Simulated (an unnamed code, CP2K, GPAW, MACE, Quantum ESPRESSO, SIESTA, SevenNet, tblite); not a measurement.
# Random packing of Ge3N4 (70 atoms) in tblite

Aim: run random packing of Ge3N4 (70 atoms) in tblite and see how near its forces come to a plane-wave reference.

Main program and level: tblite 0.8.0; the method is named at each step.

## (1) The starting structure

The cell holds 70 atoms: 30 Ge and 40 N. Cell: a = 9.946 Å, b = 9.946 Å, c = 9.946 Å, α = 90.0°, β = 90.0°, γ = 90.0°. 70 atoms (30 Ge, 40 N) packed at random in a cube at 4.62 g/cm³ and pushed apart as soft spheres, cations and anions kept from their own kind; a start for melting by ab initio MD, not an equilibrated structure. Then every atom was moved at random, 0.02 Å r.m.s. a Cartesian component.

The yardstick, on the same geometry:

| Property | Result |
| --- | --- |
| method | Kohn-Sham DFT, PBE, PAW, plane waves (unnamed code); cutoff 420 eV, Γ point, fermi-dirac smearing of 0.05 eV; PAW set soft_2 |
| r.m.s. force component | 1.148 eV/Å |
| longest force | 3.763 eV/Å |
| pressure | -5.514 GPa |
| SCF cycles | 13 |
| time | 11 s on 4 threads of Intel Xeon Platinum 8375C at 2.90GHz (Ice Lake), shared host |
| CPU time | 36 s |

## (2) GFN1-xTB

Method: GFN1-xTB tight binding, diagonalisation.

Contents of run.py:

```python
import numpy as np
from ase.io import read
from tblite.ase import TBLite

atoms = read("structure.xyz")
atoms.calc = TBLite(method="GFN1-xTB", electronic_temperature=580, accuracy=1.0, max_iterations=250, mixer_damping=0.4, verbosity=1)
energy = atoms.get_potential_energy()
forces = atoms.get_forces()
print(f"energy {energy:.6f} eV")
print("forces (eV/A)")
for i, (a, f) in enumerate(zip(atoms, forces)):
    print(f"{i:4d} {a.symbol:2s} {f[0]:10.5f} {f[1]:10.5f} {f[2]:10.5f}")
stress = -atoms.get_stress(voigt=False) * 160.21766
print("stress (GPa, compression positive)")
for row in stress:
    print(" ".join(f"{x:10.4f}" for x in row))
print("charges (e)")
print(np.array2string(atoms.get_charges(), precision=4, suppress_small=True, max_line_width=110, threshold=100000))
```

Contents of structure.xyz:

```xyz
70
Lattice="9.94600 0.00000 0.00000 0.00000 9.94600 0.00000 0.00000 0.00000 9.94600" Properties=species:S:1:pos:R:3 pbc="T T T"
Ge 4.22596 0.14163 6.41079
Ge 2.42951 5.58408 8.95180
Ge 4.37415 8.55744 3.12672
Ge 2.83262 2.91537 8.44933
Ge 0.16829 0.73481 8.29218
Ge 8.36787 0.99380 0.48536
Ge 7.44597 2.05882 4.80362
Ge 9.21387 4.03221 2.26819
Ge 6.85220 7.46766 4.60052
Ge 1.79993 3.42640 6.01295
Ge 6.27971 5.80061 8.08272
Ge 8.54292 6.27483 6.31750
Ge 8.69310 9.25028 2.99206
Ge 1.27836 6.42114 1.58818
Ge 9.10397 2.72610 6.77860
Ge 7.58184 4.73817 0.30803
Ge 6.44501 1.50344 2.25088
Ge 5.72452 4.03360 5.45717
Ge 1.55595 0.95412 1.38737
Ge 7.54265 7.86460 0.75192
Ge 3.91514 7.53181 7.85147
Ge 6.60106 1.46246 8.44147
Ge 6.38722 8.68773 7.29191
Ge 4.46864 5.84765 0.88659
Ge 3.77988 3.54446 2.41409
Ge 1.99746 8.52641 6.22530
Ge 2.69169 0.03491 8.94016
Ge 0.02675 1.93738 3.84652
Ge 4.52255 5.87291 3.65695
Ge 4.90358 8.51865 0.47621
N 3.59051 9.65896 1.88596
N 8.65610 1.04851 2.31294
N 7.29092 7.44766 8.26423
N 2.66463 6.90372 2.78468
N 9.32985 7.34771 9.51305
N 2.57383 1.05905 4.85166
N 1.51478 8.51407 8.57932
N 1.48404 9.64573 3.24986
N 8.16209 9.84395 7.20548
N 3.88352 4.05638 5.06321
N 2.26669 2.78667 3.26507
N 4.85494 1.59643 9.00988
N 9.49545 0.57438 5.20643
N 5.82647 4.02455 1.41571
N 6.26121 2.49396 6.67237
N 0.15078 8.17332 6.32367
N 4.04066 5.19669 7.98863
N 7.36660 3.78087 8.36280
N 8.20704 6.62006 2.02053
N 6.16185 6.35798 0.19783
N 3.54078 2.72491 0.76236
N 4.30702 9.32895 8.35046
N 7.20747 9.39012 4.78243
N 2.38744 1.48166 7.21433
N 3.13727 7.39595 0.45105
N 7.68130 9.37291 9.59699
[... 10 atom lines left out ...]
N 7.63236 2.99902 3.11837
N 1.51786 5.45031 6.66422
N 0.34155 2.13948 0.25223
N 6.38096 9.61291 2.50351
```

Launch:

```sh
> OMP_NUM_THREADS=1 python run.py > output.txt
```

What it wrote:

```text
------------------------------------------------------------
  cycle        total energy    energy error   density error
------------------------------------------------------------
      1     -121.3291512066  -1.2115303E+02   1.1877660E+00
      2     -54.06107000644   6.7268081E+01   1.9950833E+00
      3      110.1585529994   1.6421962E+02   2.0986130E+00
      4     -127.6737318402  -2.3783228E+02   8.0705214E-01
      5     -127.5318004521   1.4193139E-01   7.6919962E-01
      6     -146.5043583649  -1.8972558E+01   6.0457339E-01
      7     -140.5958913278   5.9084670E+00   6.5842316E-01
      8     -168.3450207632  -2.7749129E+01   3.3574079E-01
      9     -167.8513534583   4.9366730E-01   3.1575027E-01
     10     -167.5127341105   3.3861935E-01   3.0110697E-01
     11     -170.3561490207  -2.8434149E+00   2.2113126E-01
     12     -170.2143896963   1.4175932E-01   2.2963546E-01
     13     -171.4876267166  -1.2732370E+00   1.7586901E-01
     14     -172.2446872276  -7.5706051E-01   1.4667713E-01
     15     -173.2461457042  -1.0014585E+00   9.4294450E-02
     16     -173.3707085546  -1.2456285E-01   7.5817983E-02
     17     -173.5203971544  -1.4968860E-01   5.4748660E-02
     18     -173.5901561930  -6.9759039E-02   3.2912157E-02
     19     -173.6265729792  -3.6416786E-02   2.3349393E-02
     20     -173.6163557661   1.0217213E-02   2.3000689E-02
     21     -173.6311187026  -1.4762937E-02   2.1243149E-02
     22     -173.6460847566  -1.4966054E-02   1.2060131E-02
     23     -173.6524009956  -6.3162390E-03   7.4722530E-03
     24     -173.6525448185  -1.4382291E-04   6.1538909E-03
[...]
33     -173.6548324233  -4.8515666E-06   1.7247138E-04
     34     -173.6548327781  -3.5482921E-07   1.3176586E-04
     35     -173.6548324624   3.1566529E-07   1.3061619E-04
     36     -173.6548327901  -3.2765064E-07   1.0727171E-04
     37     -173.6548331919  -4.0176923E-07   7.9824870E-05
     38     -173.6548333606  -1.6873031E-07   5.7710107E-05
     39     -173.6548335071  -1.4647247E-07   2.6198493E-05
     40     -173.6548335255  -1.8464220E-08   1.5211679E-05
------------------------------------------------------------
energy -4725.388710 eV
forces (eV/A)
   0 Ge   -0.74495    0.02480   -2.02642
   1 Ge    0.12634   -0.64682   -0.69733
   2 Ge   -0.05634    0.83430    0.68651
   3 Ge    0.76273   -0.42783    0.22230
   4 Ge   -0.22353   -0.11581   -0.00914
   5 Ge    0.28338    0.28967   -1.05135
   6 Ge    0.37858    0.15843    0.59683
   7 Ge   -0.09246   -0.23718    0.46219
   8 Ge    0.91286    0.88150    1.31817
   9 Ge    0.10617    2.27134   -0.38658
  10 Ge    0.02114    0.01629    0.65050
  11 Ge    1.40085   -0.84048   -0.93915
  12 Ge   -0.59296   -1.00648    2.35867
  13 Ge    0.75206   -0.51635    0.34412
  14 Ge    1.21848    2.11320    1.16645
  15 Ge   -1.53045   -0.84428    0.72429
  16 Ge   -0.88826    0.11035    0.71132
  17 Ge   -1.43140   -0.77050    0.29249
  18 Ge    1.08092    0.01926    0.83879
  19 Ge    1.56020   -1.24319   -0.82423
  20 Ge   -1.12092   -0.45857   -0.79597
  21 Ge   -0.74956    1.24359   -0.36117
  22 Ge    1.99268    0.47853   -0.96809
  23 Ge    0.58304   -0.41558   -0.00830
[...]
62 N     0.29769    1.27155   -0.97920
  63 N     0.24994   -1.32205   -0.83529
  64 N    -0.36932    1.17992   -0.28633
  65 N    -0.44563   -0.93085    1.17051
  66 N    -0.68268    0.35070    0.92615
  67 N     0.88530   -1.50324   -0.43311
  68 N    -0.90992   -2.04786   -0.68775
  69 N     0.88448   -0.98383    0.25713
stress (GPa, compression positive)
   -8.9657    -0.1644    -0.7806
   -0.1644    -8.8397     0.1246
   -0.7806     0.1246    -7.9103
charges (e)
[ 0.3885  0.3517  0.4454  0.3732  0.3967  0.2866  0.3718  0.3515  0.3651  0.3953  0.3942  0.3959  0.4107
  0.3745  0.2941  0.3588  0.3495  0.2704  0.3674  0.3987  0.3846  0.3471  0.3893  0.3704  0.3814  0.3638
  0.3399  0.3849  0.3698  0.4111 -0.235  -0.3328 -0.2479 -0.2675 -0.2269 -0.1699 -0.3058 -0.1973 -0.2461
 -0.2946 -0.2486 -0.3214 -0.267  -0.333  -0.2931 -0.2168 -0.34   -0.2899 -0.2719 -0.3352 -0.2698 -0.3288
 -0.2821 -0.3376 -0.3306 -0.3334 -0.1903 -0.2879 -0.3075 -0.3664 -0.3077 -0.1958 -0.2199 -0.257  -0.3037
 -0.1868 -0.3251 -0.2147 -0.288  -0.3085]
```

Banners, paths, timers and routine set-up lines are dropped from the logs unmarked, and long logs keep their key lines alone; longer cuts are marked.

Numbers from this run, and their distance from the reference:

| Property | Result |
| --- | --- |
| r.m.s. force component | 0.9981 eV/Å |
| r.m.s. difference of force components | 740.5 meV/Å |
| longest difference of force vectors | 2450 meV/Å |
| force difference over r.m.s. force | 64.49 % |
| slope of forces against the reference's | 0.6698 |
| correlation of force components | 0.7706 |
| pressure | -8.572 GPa |
| pressure difference | -3.058 GPa |

Length of the force difference by element (eV/Å):

```
element  atoms  mean  most
     Ge     30   1.3   2.2
      N     40   1.1   2.5
```

A closer look about N43, which bears the longest force: 9 atoms, nearest first, numbered in the order of the input, with positions taken from that point.

```
atom      x      y      z  distance (Å)  Mulliken charge (e)     Fx     Fy  Fz (eV/Å)
 N43   0.00   0.00   0.00          0.00                -0.27  -0.06   2.35      -1.88
Ge28   0.48   1.36  -1.36          1.98                 0.38   0.14  -1.46      -0.32
 N39  -1.33  -0.68   2.00          2.50                -0.25  -1.74   0.81       0.59
 Ge7  -2.05   1.48  -0.40          2.56                 0.37   0.38   0.16       0.60
 N53  -2.29  -1.13  -0.42          2.59                -0.28   0.40  -1.51      -1.86
 N46   0.60  -2.35   1.12          2.67                -0.22   1.62  -0.29      -0.34
Ge13  -0.80  -1.27  -2.21          2.68                 0.41  -0.59  -1.01       2.36
Ge15  -0.39   2.15   1.57          2.69                 0.29   1.22   2.11       1.17
 N38   1.93  -0.87  -1.96          2.89                -0.20  -0.13   2.41      -0.92
```

Atoms are counted from 1 here, from 0 in the log.

Forces lie 64 % from the reference's.

## (3) What came out

```
force difference from the reference : tblite GFN1-xTB, 64 %
```

In words: Tight binding differs by 64 % (tblite GFN1-xTB); it is another model, with fitted parameters of its own, and the xTB methods hold dispersion. tblite GFN1-xTB: at 64 %, too far off to be of use; its pressure misses by -3.1 GPa. Periodic xTB results under one method name differ between programs and library versions. The reference's pressure of -5.5 GPa belongs to a cell and atoms that aren't relaxed at this level. The electronic-structure runs sample only Γ, in a cell whose shortest periodic width is 10 Å, which is coarse for a cell with partly filled levels.

[Also dropped from logs without a mark: logging warnings of Python, and SIESTA's first energy breakdown and zero terms.]

[Logs are printed without paths, hosts, clocks, repeated set-up lines and the standing remarks that a program may print on its own settings, such as how far it seeks lower states.]

[Hosts, paths, dates, database ids (printed as entryN), source tags and the programs' standing remarks are cut or masked in the printed files.]

[This study's Quantum ESPRESSO runs used version 7.5.]
